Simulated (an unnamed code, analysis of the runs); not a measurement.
# Scatterers in a linear Cu chain, part 3 of 4

Aim: how strongly do single defects scatter electrons in this chain?

unnamed code; DFT RPBE, plane waves, PAW; relaxation of a chain's period (the session's first sound run).

So far. Step 3 (Bands of the perfect wire): At the computed energy nearest the Fermi level there are 1 channel a spin, and the thermal average gives 1.07 G₀. Step 4 (Relaxation of the scattering region, defect one Cu …): The largest force component on a free atom ends at 0.004 eV/Å, under the limit of 0.03. Mg ends nearest to Cu at 2.46 Å and Cu at 2.46 Å.

## 5. Transmission, defect one Cu replaced by Mg

This step: DFT RPBE, plane waves, PAW; transmission of a junction in a chain (unnamed code).

The cell is now read as a scatterer between two semi-infinite leads, named by two sites one period apart. The scattering states in its self-consistent potential are matched to the leads' states at each energy. One point across is taken, as for a wire in vacuum.

Input file input.yaml:

```yaml
crystal:
  lattice:
    - [7.5, 0.0, 0.0]
    - [0.0, 7.5, 0.0]
    - [0.0, 0.0, 30.6371046627]
  atoms:
    - { symbol: Cu, position: [0.5, 0.5, -2.0e-10] }
    - { symbol: Cu, position: [0.5, 0.5, 0.0765163303] }
    - { symbol: Cu, position: [0.5, 0.5, 0.1530326608] }
    - { symbol: Cu, position: [0.5, 0.5, 0.2295489908] }
    - { symbol: Cu, position: [0.5, 0.5, 0.3050069257] }
    - { symbol: Cu, position: [0.5, 0.5, 0.3813549014] }
    - { symbol: Mg, position: [0.5, 0.5, 0.4617418348] }
    - { symbol: Cu, position: [0.5, 0.5, 0.5421287683] }
    - { symbol: Cu, position: [0.5, 0.5, 0.618476744] }
    - { symbol: Cu, position: [0.5, 0.5, 0.6939346788] }
    - { symbol: Cu, position: [0.5, 0.5, 0.7704510088] }
    - { symbol: Cu, position: [0.5, 0.5, 0.8469673393] }
    - { symbol: Cu, position: [0.5, 0.5, 0.9234836698] }
kpoints:
  mp_grid: { grid: [1, 1, 4] }
scf:
  occupations: { method: fermi_dirac, width: 0.05 }
hamiltonian:
  xc: rpbe
output:
  transmission:
    e_range: [-2, 2]
    de: 0.035
    kmesh: [1, 1]
    reduced_basis: true
    leads: [[12, 0]]
  dos: { projected: true, e_range: [-4, 3] }
  write_potential: true
  write_density: true
  volumetric_format: npy
  elf: true
```

On the command line:

```
$ dft run input.yaml --threads 4 --pin off --max-ram 8192MiB --backend cpu --events-out ev --progress --plain --runs-dir out
```

Numbers of over 12 decimals in the logs are rounded to 6 here.

The program printed:

```text
[...]
Crystal: 13 atoms, lattice volume = 1723.337 Å³
Basis set: ecut = 420 eV, 33767 PW (Γ)
Bands: 143, of which v1, the nominal top of the filled ones, is band 119 counted from 1 (118 counted from 0)
Symmetry: 16 space group operations
[...]
k-points: 3 of 4
[...]
SCF iter   1: F=—  HF=-81470.327444 eV  |F-HF|=—  |Δ(HF+E_count)|=         —  Δρ=6.17e-3  dr2=5.75e-1  ethr=1.77e-3  ⟨swp⟩=8.3  Hψ=1936  notcnv=0  defer=6
[...]
SCF iter  16: F=-81470.319446 eV  HF=-81470.319447 eV  |F-HF|=1.92e-7  |Δ(HF+E_count)|=   8.77e-8  Δρ=2.08e-6  dr2=8.14e-8  ethr=4.20e-11  ⟨swp⟩=3.0  Hψ=1000  notcnv=0
SCF 1 converged in 16 iterations: F = -81470.319446 eV  dr2 = 8.14e-8
[...]
transmission: 38 of 228 steps passed
transmission: 76 of 228 steps passed
[...]
transmission: 228 of 228 steps passed
WARN: The output density's exchange-correlation potential varies sharply where the density is thin. Do not read a vacuum level from v_tot or v_xc, or from such a field of the output density. On a cell that repeats whose density bears no net charge and no dipole along the vacuum's axis use v_es (v_loc + v_h of the components); under efield.dipole_correction with no amplitude use v_es + v_field, which holds any externa [...]
SCF converged after 16 iterations
Free energy (F): -81470.319446 eV
[...]
Internal energy: -81470.184266 eV  (E = F + TS)
E sigma→0 (E₀):  -81470.251856 eV
Entropy (-TS):   -0.135180 eV (-10.398 meV/atom)
Fermi energy:    -2.984830 eV
[...]
--- Band table (eV) ---
  k-point 0: bands = [... 115 lower, -3.1975, -3.1475, -3.1021, -3.1021, -2.6754, -2.5844, -1.3138, -1.1600, ... 20 higher]
  k-point 1: bands = [... 115 lower, -3.1952, -3.1475, -3.1029, -3.1029, -2.8860, -2.3308, -1.6278, -0.8337, ... 20 higher]
  k-point 2: bands = [... 115 lower, -3.1506, -3.1233, -3.1038, -3.1038, -3.0626, -2.0522, -1.9344, -0.5635, ... 20 higher]
--- Transmission ---
  basis      : 497 plane waves across, 38 finite elements along
  points     : 1, standing for a mesh of 1 x 1
[...]
crystal 0  : Cu1, at the sites [12, 0], period 2.3442 Å, over 18.75 Å; its Hamiltonian steps by up to 5.1 meV
[...]
filled         : 51.5 meV over the level at which it is neutral
    channels       : 1.000000e0 a spin
[...]
junction   : crystal 0 to crystal 0, -0.47 to 27.82 Å
    transmission   : 9.370601e-1 a spin
    error estimate : 3.466294e-5 a spin from the reduction of the transverse basis, at the most 6.131825e-4 at -0.075000 eV
    conductance    : 1.2906e14 S/m² at 300 K (1.3069e14 on every other energy)
    error estimate : 1.3 % from the energy spacing and 0.0 % from band edges of the leads and from resonances (wavevectors taken as independent; lower de), 0.0 % from the reduction of the transverse basis, 0.0 % from the steps of its leads' Hamiltonians or their offsets (lay more layers), 0.0 % from the distance to neutral
    resistance     : 8.6907e-4 Ω µm² beyond half of each lead's own
```

Run time: 69 s. Hardware: 4 threads of Arm Neoverse V1, shared host; peak memory 3.4 GiB.

This step gave:

| Item | Value |
| --- | --- |
| energy at zero smearing | -81470.2519 eV |
| transmission at the energy nearest the Fermi level, one spin | 0.9371 |
| step of the lead's Hamiltonian | 5.1 meV |
| conductance of the junction | 0.9370 G₀ |

The transmission, one spin by energy, zero at the Fermi level:

| energy (eV) | transmission, one spin |
| --- | --- |
| -2.00 | 0.841 |
| -1.90 | 0.851 |
| -1.79 | 0.865 |
| -1.69 | 0.884 |
| -1.58 | 1.14 |
| -1.48 | 0.964 |
| -1.37 | 1.00 |
| -1.23 | 0.949 |
| -1.12 | 0.335 |
| -1.02 | 0.0197 |
| -0.92 | 0.878 |
| -0.81 | 0.958 |
| -0.70 | 0.971 |
| -0.60 | 0.977 |
| -0.49 | 0.980 |
| -0.46 | 0.981 |
| -0.39 | 0.979 |
| -0.28 | 0.972 |
| -0.18 | 0.964 |
| -0.07 | 0.935 |
| -0.01 | 0.937 |
| 0.07 | 0.938 |
| 0.17 | 0.937 |
| 0.28 | 0.936 |
| 0.38 | 0.935 |
| 0.48 | 0.935 |
| 0.59 | 0.934 |
| 0.69 | 0.934 |
| 0.80 | 0.934 |
| 0.91 | 0.933 |
| 1.01 | 0.933 |
| 1.11 | 0.932 |
| 1.22 | 0.930 |
| 1.36 | 0.927 |
| 1.47 | 0.923 |
| 1.57 | 0.919 |
| 1.68 | 0.915 |
| 1.78 | 0.909 |
| 1.89 | 0.903 |
| 1.99 | 0.896 |

Open channels of the lead, one spin against energy, zero at the Fermi level:

| energy (eV) | open channels of the lead, one spin |
| --- | --- |
| -2.000 | 1 |
| -1.895 | 1 |
| -1.790 | 1 |
| -1.685 | 1 |
| -1.615 | 1 |
| -1.510 | 3 |
| -1.405 | 3 |
| -1.300 | 3 |
| -1.195 | 3 |
| -1.090 | 3 |
| -0.985 | 4 |
| -0.915 | 4 |
| -0.810 | 4 |
| -0.705 | 6 |
| -0.600 | 6 |
| -0.495 | 6 |
| -0.390 | 4 |
| -0.285 | 4 |
| -0.215 | 4 |
| -0.110 | 3 |
| -0.005 | 1 |
| 0.100 | 1 |
| 0.205 | 1 |
| 0.310 | 1 |
| 0.415 | 1 |
| 0.485 | 1 |
| 0.590 | 1 |
| 0.695 | 1 |
| 0.800 | 1 |
| 0.905 | 1 |
| 1.010 | 1 |
| 1.115 | 1 |
| 1.185 | 1 |
| 1.290 | 1 |
| 1.395 | 1 |
| 1.500 | 1 |
| 1.605 | 1 |
| 1.710 | 1 |
| 1.815 | 1 |
| 1.885 | 1 |

Projected DOS an atom over height of the atomic layer and energy from the Fermi level. Layers: Cu Cu Cu Cu Cu Mg Cu Cu Cu Cu Cu Cu Cu (hydrogen named only where alone); broadened by a Gaussian of 0.15 eV, since few k-points sample the long cell.

Ten even steps from '0' (0.0 states/eV) to '9' (12.9 states/eV), each cell a mean:
```
0000000000000
0000000000000
0000000000000
0000000000000
0000000000000
0000000000000
2332000233222
6566101665666
8879303978888
5655909556555
2232707232222
2222404222222
2112303211222
0000000000000
0000000000000
0000000000000
0000000000000
0000000000000
0000000000000
0000000000000
0000000000000
0000000000000
```
Columns: height of the atomic layer (Å) from 2.34 to 30.6; rows upwards: energy from the Fermi level (eV) from -3.98 to 1.47.

Valence density in the ca plane at fractional y = 0.500, with atoms of Cu and Mg within 0.2 Å of it. It is the smooth field of the valence electrons, not physical close to the nuclei.

Values in e/Å³, 11 rows by 16 columns, each cell a mean:
```
 0  0  0  0  0  0  0  0  0  0  0  0  0  0  0  0
 0  0  0  0  0  0  0  0  0  0  0  0  0  0  0  0
 0  0  0  0  0  0  0  0  0  0  0  0  0  0  0  0
 0  0  0  0  0  0  0  0  0  0  0  0  0  0  0  0
 4  1  6  0  6  1  4  3  0  3  0  5  2  2  5  1
15  3 26  1 26  3 16 13  1 13  0 21  8  7 22  1
 1  0  2  0  2  0  1  1  0  1  0  2  1  1  2  0
 0  0  0  0  0  0  0  0  0  0  0  0  0  0  0  0
 0  0  0  0  0  0  0  0  0  0  0  0  0  0  0  0
 0  0  0  0  0  0  0  0  0  0  0  0  0  0  0  0
 0  0  0  0  0  0  0  0  0  0  0  0  0  0  0  0
```
Columns run along c (16.0 Å, from fractional 0.16 to 0.68 of the cell), rows up along a (7.5 Å). Atoms in or near the plane, at fractional coordinates: Cu at (0.23, 0.50), Cu at (0.31, 0.50), Cu at (0.38, 0.50), Mg at (0.46, 0.50), Cu at (0.54, 0.50), Cu at (0.62, 0.50).

Electrostatic potential energy in the ca plane at fractional y = 0.500, with atoms of Cu and Mg within 0.2 Å of it. With pseudopotentials it is smooth inside the atoms' cores, unlike the true potential.

Values in eV, 11 rows by 16 columns, each cell a mean:
```
  2   2   2   2   2   2   2   1   1   1   1   2   2   2   2   2
  2   2   2   2   2   2   2   1   1   1   1   2   2   2   2   2
  2   2   2   2   2   2   1   1   0   0   1   1   1   2   2   2
 -1   0  -1   0  -1   0  -1  -1  -2  -5  -1  -1  -1   0  -1   0
-23 -11 -33  -7 -33 -11 -25 -22 -10 -31  -7 -28 -18 -17 -29  -8
-39 -22 -51 -14 -51 -21 -40 -37 -17 -51 -11 -45 -31 -30 -46 -17
-14  -6 -20  -4 -20  -6 -15 -13  -6 -19  -5 -17 -10 -10 -17  -4
  1   1   0   1   0   1   0   0  -1  -3   0   0   1   1   0   1
  2   2   2   2   2   2   2   1   1   0   1   1   2   2   2   2
  2   2   2   2   2   2   2   1   1   1   1   2   2   2   2   2
  2   2   2   2   2   2   2   1   1   1   1   2   2   2   2   2
```
Columns run along c (16.0 Å, from fractional 0.16 to 0.68 of the cell; values clipped at the 3rd and 97th percentile), rows up along a (7.5 Å). Atoms in or near the plane, at fractional coordinates: Cu at (0.23, 0.50), Cu at (0.31, 0.50), Cu at (0.38, 0.50), Mg at (0.46, 0.50), Cu at (0.54, 0.50), Cu at (0.62, 0.50).

ELF in the ca plane at fractional y = 0.500, with atoms of Cu and Mg within 0.2 Å of it. It is the smooth field of the valence electrons, not physical close to the nuclei.

Ten even steps from '0' (0.00) to '9' (0.87), each cell a mean:
```
00000000000000000000000000000000000000000000
00000000000000000000000000000000000000000000
00000000000000000000000000000000000000000000
10000111000111000011112221122211110000111000
11111111111111111112233443344332211111111111
22222222222222222222345654566532222222222222
12222112222222222222246742257632222222222222
21222222222222222122236411115522221221222222
42222343222243222244224224413423432222442222
93222695222497222389423142332325962223983222
63222474222375222267324134422324752223663222
22221222222222222122235313214522221222222222
11222111222111222112236620136532212222112222
22222222222222222222346753467532222222222222
11111111111211111122234554455432211111112111
11111111111111100111222322223221111001111111
00000000000000000001111111111111100000000000
00000000000000000000000000000000000000000000
00000000000000000000000000000000000000000000
00000000000000000000000000000000000000000000
```
Columns run along c (16.0 Å, from fractional 0.16 to 0.68 of the cell), rows up along a (7.5 Å). Atoms in or near the plane, at fractional coordinates: Cu at (0.23, 0.50), Cu at (0.31, 0.50), Cu at (0.38, 0.50), Mg at (0.46, 0.50), Cu at (0.54, 0.50), Cu at (0.62, 0.50).

By hand: the program gives 1.2906 × 10^14 S/m² over the cell's cross-section of 56.25 Å² = 5.625 × 10^-19 m², so one cell conducts 7.260 × 10^-5 S. Divided by G0 = 2e²/h = 7.748 × 10^-5 S this is 0.937 G0, a resistance of 13.8 kΩ.

The conductance is 0.937 G₀, with 1 channel a spin open in the lead. The lead's Hamiltonian steps by 5.1 meV, which the program lets pass, though it counts in the error estimate.

## 6. Conductance and thermopower from T(E)

This step: Landauer integrals over the computed T(E), interpolated linearly between its energies (analysis of the runs above).

Conductance and thermopower are moments of T(E) over the thermal window; sliding the window along E stands for a gate that leaves T(E) rigid.

Numbers from this step:

| Property | Result |
| --- | --- |
| conductance at 300 K, interpolated from T(E) | 0.9370 G₀ |
| thermopower at 300 K | -0.04559 μV/K |
| Lorenz number over L0 | 1.000 |

T(E) held rigid; rough near sharp steps of T(E). Conductance at 300 K against shift of the leads' level:

shift of the leads' level (eV), conductance at 300 K (G₀) and a bar from the least value:
```
     -1.6       0.98 #############################
     -1.4       0.99 ##############################
     -1.2       0.78 ####################
     -1.0       0.35 
     -0.8       0.95 ############################
     -0.6       0.98 #############################
     -0.4       0.98 #############################
     -0.2       0.96 #############################
      0.0       0.94 ###########################
      0.2       0.94 ###########################
      0.4       0.94 ###########################
      0.6       0.93 ###########################
      0.8       0.93 ###########################
      1.0       0.93 ###########################
      1.2       0.93 ###########################
      1.4       0.93 ###########################
      1.6       0.92 ###########################
```

T(E) held rigid; rough near sharp steps of T(E). Table of thermopower at 300 K by shift of the leads' level:

shift of the leads' level (eV), thermopower at 300 K (μV/K) and a bar from the least value:
```
    -1.65         -7 #########
    -1.55          1 ###########
    -1.40         -2 ##########
    -1.30          5 ###########
    -1.20         39 ##################
    -1.10        103 ##############################
    -0.95        -56 
    -0.85         -8 #########
    -0.75         -1 ##########
    -0.65          0 ##########
    -0.50          0 ###########
    -0.40          0 ###########
    -0.30          1 ###########
    -0.15          2 ###########
    -0.05          0 ###########
     0.05          0 ###########
     0.15          0 ###########
     0.30          0 ###########
     0.40          0 ###########
     0.50          0 ###########
     0.65          0 ###########
     0.75          0 ###########
     0.85          0 ###########
     0.95          0 ###########
     1.10          0 ###########
     1.20          0 ###########
     1.30          0 ###########
     1.40          0 ###########
     1.55          0 ###########
     1.65          0 ###########
```

The two levels move by half the bias each and T(E) is held rigid. The current from the zero-bias T(E) by bias:

| bias (V) | current from the zero-bias T(E) (μA) |
| --- | --- |
| 0.000 | 0 |
| 0.100 | 7.26 |
| 0.200 | 14.5 |
| 0.300 | 21.8 |
| 0.400 | 29.1 |
| 0.500 | 36.5 |
| 0.600 | 43.9 |
| 0.700 | 51.3 |
| 0.800 | 58.7 |
| 0.900 | 66.1 |
| 1.000 | 73.5 |
| 1.100 | 80.9 |
| 1.200 | 88.3 |
| 1.300 | 95.7 |
| 1.400 | 103 |
| 1.500 | 110 |
| 1.600 | 118 |
| 1.700 | 125 |
| 1.800 | 132 |
| 1.900 | 139 |
| 2.000 | 144 |

By hand, Mott's formula: S = −(π²k²T/3e) d ln T/dE, and π²k²T/3e = 7.33 μV/K × eV at 300 K. The computed T is 0.935 at -0.075 eV and 0.938 at +0.065 eV, so d ln T/dE ≈ 0.0175 per eV and S ≈ -0.128 μV/K, against -0.0456 from the integrals.

The thermopower is -0.0456 μV/K. The Lorenz ratio is 1.00, where the Wiedemann-Franz law gives 1. Moving the level by up to 0.1 eV either way gives -0.046 to 0.72 μV/K.

## 7. Relaxation of the scattering region, defect one Cu replaced by Pb

This step: DFT RPBE, plane waves, PAW; relaxation of a junction in a chain, ends held (unnamed code).

System of this step: linear Cu chain, one Cu replaced by Pb. The cell holds 13 atoms: 12 Cu and 1 Pb. Cell: a = 7.500 Å, b = 7.500 Å, c = 30.727 Å, α = 90.0°, β = 90.0°, γ = 90.0°. Regions: held atoms, 8 atoms (8 Cu); free atoms, 5 atoms (4 Cu and 1 Pb). Vacuum lies along a and b. The structure's axis is c.

5 atoms at the defect are free to relax, while 8 stay where the perfect chain has them, so that the ends still repeat as a lead.

Input file input.yaml:

```yaml
crystal:
  lattice:
    - [7.5, 0.0, 0.0]
    - [0.0, 7.5, 0.0]
    - [0.0, 0.0, 30.7271046627]
  atoms:
    - { symbol: Cu, position: [0.5, 0.5, 0.0] }
    - { symbol: Cu, position: [0.5, 0.5, 0.076292213] }
    - { symbol: Cu, position: [0.5, 0.5, 0.152584426] }
    - { symbol: Cu, position: [0.5, 0.5, 0.22887664] }
    - { symbol: Cu, position: [0.5, 0.5, 0.305168853] }
    - { symbol: Cu, position: [0.5, 0.5, 0.381461066] }
    - { symbol: Pb, position: [0.5, 0.5, 0.461853893] }
    - { symbol: Cu, position: [0.5, 0.5, 0.542246721] }
    - { symbol: Cu, position: [0.5, 0.5, 0.618538934] }
    - { symbol: Cu, position: [0.5, 0.5, 0.694831147] }
    - { symbol: Cu, position: [0.5, 0.5, 0.77112336] }
    - { symbol: Cu, position: [0.5, 0.5, 0.847415574] }
    - { symbol: Cu, position: [0.5, 0.5, 0.923707787] }
kpoints:
  mp_grid: { grid: [1, 1, 2] }
scf:
  occupations: { method: fermi_dirac, width: 0.05 }
hamiltonian:
  xc: rpbe
relax:
  constraints: [{ sites: [0, 1, 2, 3, 9, 10, 11, 12] }]
  f_tol: 0.03
  max_steps: 40
```

The program printed:

```text
[...]
Crystal: 13 atoms, lattice volume = 1728.400 Å³
Basis set: ecut = 420 eV, 33815 PW (Γ), exchange–correlation on 108×108×432 points (8 copies of the dense FFT grid, shifted against one another)
Bands: 146, of which v1, the nominal top of the filled ones, is band 121 counted from 1 (120 counted from 0)
Symmetry: 16 space group operations
[...]
k-points: 2
[...]
SCF iter   1: F=—  HF=-91465.159455 eV  |F-HF|=—  |Δ(HF+E_count)|=         —  Δρ=7.94e-3  dr2=4.77e0  ethr=1.77e-3  ⟨swp⟩=10.0  Hψ=1443  notcnv=0  defer=1
[...]
SCF iter  16: F=-91464.855303 eV  HF=-91464.855319 eV  |F-HF|=1.53e-5  |Δ(HF+E_count)|=   1.91e-6  Δρ=1.97e-5  dr2=1.41e-5  ethr=9.30e-9  ⟨swp⟩=3.0  Hψ=689  notcnv=0
SCF 1 converged in 16 iterations: F = -91464.855303 eV  dr2 = 1.41e-5
[...]
relax step   1: F+E_penalty+E_count = -91464.85530330 eV  Δ(F+E_penalty+E_count) = +0.000e0 eV  max|allowed force component| = 5.492e-1 eV/Å  Δτ_max = 0.0000 Å  (16 SCF iters, dr2 threshold 2.25e-5 eV, accepted)
[...]
SCF iter   9: F=-91464.878983 eV  HF=-91464.878985 eV  |F-HF|=2.29e-6  |Δ(HF+E_count)|=   1.60e-6  Δρ=1.06e-5  dr2=2.32e-6  ethr=7.79e-9  ⟨swp⟩=4.0  Hψ=791  notcnv=0
SCF 2 converged in 9 iterations: F = -91464.878983 eV  dr2 = 2.32e-6
relax step   2: F+E_penalty+E_count = -91464.87898286 eV  Δ(F+E_penalty+E_count) = -2.368e-2 eV  max|allowed force component| = 1.761e-1 eV/Å  Δτ_max = 0.0369 Å  (9 SCF iters, dr2 threshold 1.88e-5 eV, accepted)
SCF iter   1: F=—  HF=-91464.882384 eV  |F-HF|=—  |Δ(HF+E_count)|=         —  Δρ=3.35e-4  dr2=3.96e-3  ethr=1.62e-5  ⟨swp⟩=4.5  Hψ=549  notcnv=0  defer=26
[...]
SCF iter   9: F=-91464.881753 eV  HF=-91464.881753 eV  |F-HF|=5.60e-7  |Δ(HF+E_count)|=   1.50e-7  Δρ=4.59e-6  dr2=4.26e-7  ethr=8.01e-10  ⟨swp⟩=4.0  Hψ=909  notcnv=0
SCF 3 converged in 9 iterations: F = -91464.881753 eV  dr2 = 4.26e-7
relax step   3: F+E_penalty+E_count = -91464.88175273 eV  Δ(F+E_penalty+E_count) = -2.770e-3 eV  max|allowed force component| = 1.659e-2 eV/Å  Δτ_max = 0.0148 Å  (9 SCF iters, dr2 threshold 1.94e-6 eV, accepted)
[...]
SCF iter   3: F=-91464.881753 eV  HF=-91464.881753 eV  |F-HF|=4.07e-8  |Δ(HF+E_count)|=   2.50e-7  Δρ=1.67e-6  dr2=3.07e-8  ethr=4.13e-11  ⟨swp⟩=3.0  Hψ=1102  notcnv=0
SCF 4 converged in 3 iterations: F = -91464.881753 eV  dr2 = 3.07e-8
[...]
relax step   4: F+E_penalty+E_count = -91464.88175315 eV  Δ(F+E_penalty+E_count) = -4.266e-7 eV  max|allowed force component| = 1.662e-2 eV/Å  Δτ_max = 0.0000 Å  (3 SCF iters, accepted)
SCF converged after 3 iterations
Free energy (F): -91464.881753 eV
[...]
Internal energy: -91464.701583 eV  (E = F + TS)
E sigma→0 (E₀):  -91464.791668 eV
Entropy (-TS):   -0.180170 eV (-13.859 meV/atom)
Fermi energy:    -2.710954 eV
[...]
--- Forces (eV/Å), atoms counted from 1 ---
  atom   1  Cu    -0.00000000     0.00000000     0.05804215
  atom   2  Cu    -0.00000000     0.00000000    -0.07071181
  atom   3  Cu    -0.00000000    -0.00000000     0.06489042
  atom   4  Cu     0.00000000     0.00000000    -0.15281178
  atom   5  Cu    -0.00000000     0.00000000     0.01662313
  atom   6  Cu    -0.00000000     0.00000000    -0.00684741
  atom   7  Pb     0.00000000     0.00000000     0.00000000
  atom   8  Cu    -0.00000000    -0.00000000     0.00684741
  atom   9  Cu    -0.00000000    -0.00000000    -0.01662313
  atom  10  Cu     0.00000000    -0.00000000     0.15281178
  atom  11  Cu    -0.00000000     0.00000000    -0.06489042
  atom  12  Cu     0.00000000     0.00000000     0.07071181
  atom  13  Cu    -0.00000000     0.00000000    -0.05804215
  max |Σ_I F_I| component: 5.25e-24 eV/Å
--- Relaxed structure (4 steps of the walk, 4 accepted, 0 SCFs on fresh bases) ---
  F+E_penalty+E_count = -91464.88175315 eV   max|allowed force component| = 1.662e-2 eV/Å
  atoms:
    - { symbol: Cu, position: [0.5, 0.5, -1.1538460251361635e-10] }
    - { symbol: Cu, position: [0.5, 0.5, 0.076292] }
    - { symbol: Cu, position: [0.5, 0.5, 0.152584] }
    - { symbol: Cu, position: [0.5, 0.5, 0.228877] }
    - { symbol: Cu, position: [0.5, 0.5, 0.304838] }
    - { symbol: Cu, position: [0.5, 0.5, 0.379778] }
    - { symbol: Pb, position: [0.5, 0.5, 0.461854] }
    - { symbol: Cu, position: [0.5, 0.5, 0.543929] }
    - { symbol: Cu, position: [0.5, 0.5, 0.618870] }
    - { symbol: Cu, position: [0.5, 0.5, 0.694831] }
    - { symbol: Cu, position: [0.5, 0.5, 0.771123] }
    - { symbol: Cu, position: [0.5, 0.5, 0.847416] }
    - { symbol: Cu, position: [0.5, 0.5, 0.923708] }
```

Wall time 37 s (4 threads); peak memory 2.5 GiB; 2.4 min of CPU time.

Step by step:

| step | energy less that of the first step (eV) | largest force component (eV/Å) |
| --- | --- | --- |
| 1 | 0.0000 | 0.5492 |
| 2 | -0.0237 | 0.1761 |
| 3 | -0.0264 | 0.0166 |
| 4 | -0.0264 | 0.0166 |

Forces are held to the 16 operations that the run works with; a distortion that breaks them can't arise in this run.

The atoms that moved most (Å):

| atom | dx | dy | dz | length |
| --- | --- | --- | --- | --- |
| Cu6 | 0.000 | 0.000 | -0.052 | 0.052 |
| Cu8 | 0.000 | 0.000 | 0.052 | 0.052 |
| Cu5 | 0.000 | 0.000 | -0.010 | 0.010 |
| Cu9 | 0.000 | 0.000 | 0.010 | 0.010 |

This step gave:

```yaml
energy_at_zero_smearing: -91464.7917 eV
```

The largest force component on a free atom ends at 0.017 eV/Å, under the limit of 0.03. Pb ends nearest to Cu at 2.52 Å and Cu at 2.52 Å.

(Continued in part 4 of 4.)

[Logs are printed without paths, hosts, clocks, repeated set-up lines and the standing remarks that a program may print on its own settings, such as how far it seeks lower states.]

[Hosts, paths, dates, database ids (printed as entryN), source tags and the programs' standing remarks are cut or masked in the printed files.]
